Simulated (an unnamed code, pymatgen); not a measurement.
**From a powder pattern to the unit cell**

Radiation: neutrons of λ = 1.225 Å. One phase. It contains Sc and Be.

Calculated pattern (pymatgen): kinematic powder neutron diffraction, constant wavelength, bound coherent scattering lengths of natural elements, Lorentz factor 1/(sin² θ cos θ), nuclear scattering alone, no thermal factor. Listed are lines of intensity 1 or more between 10° and 90°.

| 2θ (°) | I |
| --- | --- |
| 29.687 | 37.7 |
| 34.964 | 100.0 |
| 36.572 | 27.4 |
| 52.683 | 27.1 |
| 56.152 | 58.7 |
| 61.643 | 54.6 |
| 69.898 | 17.8 |
| 72.874 | 30.3 |
| 73.855 | 26.7 |
| 85.344 | 28.3 |
| 88.169 | 74.3 |

**Task.** Index the lines, give the cell and say what the absences tell of the space group.

Take 1/d² = (2 sin θ/λ)² for each line. The values are whole multiples N of one number, 0.021868 Å⁻², so the metric is cubic with N = h² + k² + l².

```
2θ (°)  1/d² (Å⁻²)   N       hkl  a = d√N (Å)
29.687     0.17494   8       220       6.7625
34.964     0.24055  11       311       6.7623
36.572     0.26241  12       222       6.7624
52.683     0.52482  24       422       6.7624
56.152     0.59043  27  511, 333       6.7623
61.643     0.69976  32       440       6.7624
69.898     0.87471  40       620       6.7623
72.874     0.94031  43       533       6.7624
73.855     0.96217  44       622       6.7624
85.344     1.22459  56       642       6.7624
88.169     1.29019  59  731, 553       6.7624
```

Cell: a = 6.7624 Å; volume 309.2 Å³.

All indices obey h, k, l all odd or all even, so the lattice is face-centred (F). Further conditions: 0kl: k+l=4n (conditions on zones mark glide planes, those on rows screw axes). Absences alone leave Fd-3 and Fd-3m; intensities must choose among them.

The lines alone don't give the cell's content. In the model, 8 formula units of ScBe2 fill the cell, 12.9 Å³ a site, density 2.71 g/cm³.

The structure behind the pattern is ScBe2 in Fd-3m (no. 227, origin choice 1):

| site | atom | x | y | z |
| --- | --- | --- | --- | --- |
| 8b | Sc | 0 | 0 | 1/2 |
| 16c | Be | 7/8 | 7/8 | 1/8 |

A made-up structure: cell and coordinates come from a r2SCAN relaxation of a made-up starting structure.

Measured cost of the runs behind these results (ScBe2), all on 4 threads of Intel Xeon Platinum 8488C (Sapphire Rapids), shared host:

| program | run | level | atoms | k-mesh | cutoff | wall time |
| --- | --- | --- | --- | --- | --- | --- |
| pymatgen | neutron powder pattern | – | – | – | – | 1.5 s |
| unnamed code | cell relaxation | r2SCAN | 6 | 7×7×7 | 500 eV | 15 s |

[Logs are printed without paths, hosts, clocks, repeated set-up lines and the standing remarks that a program may print on its own settings, such as how far it seeks lower states.]

[A formula made up here can match a known compound.]
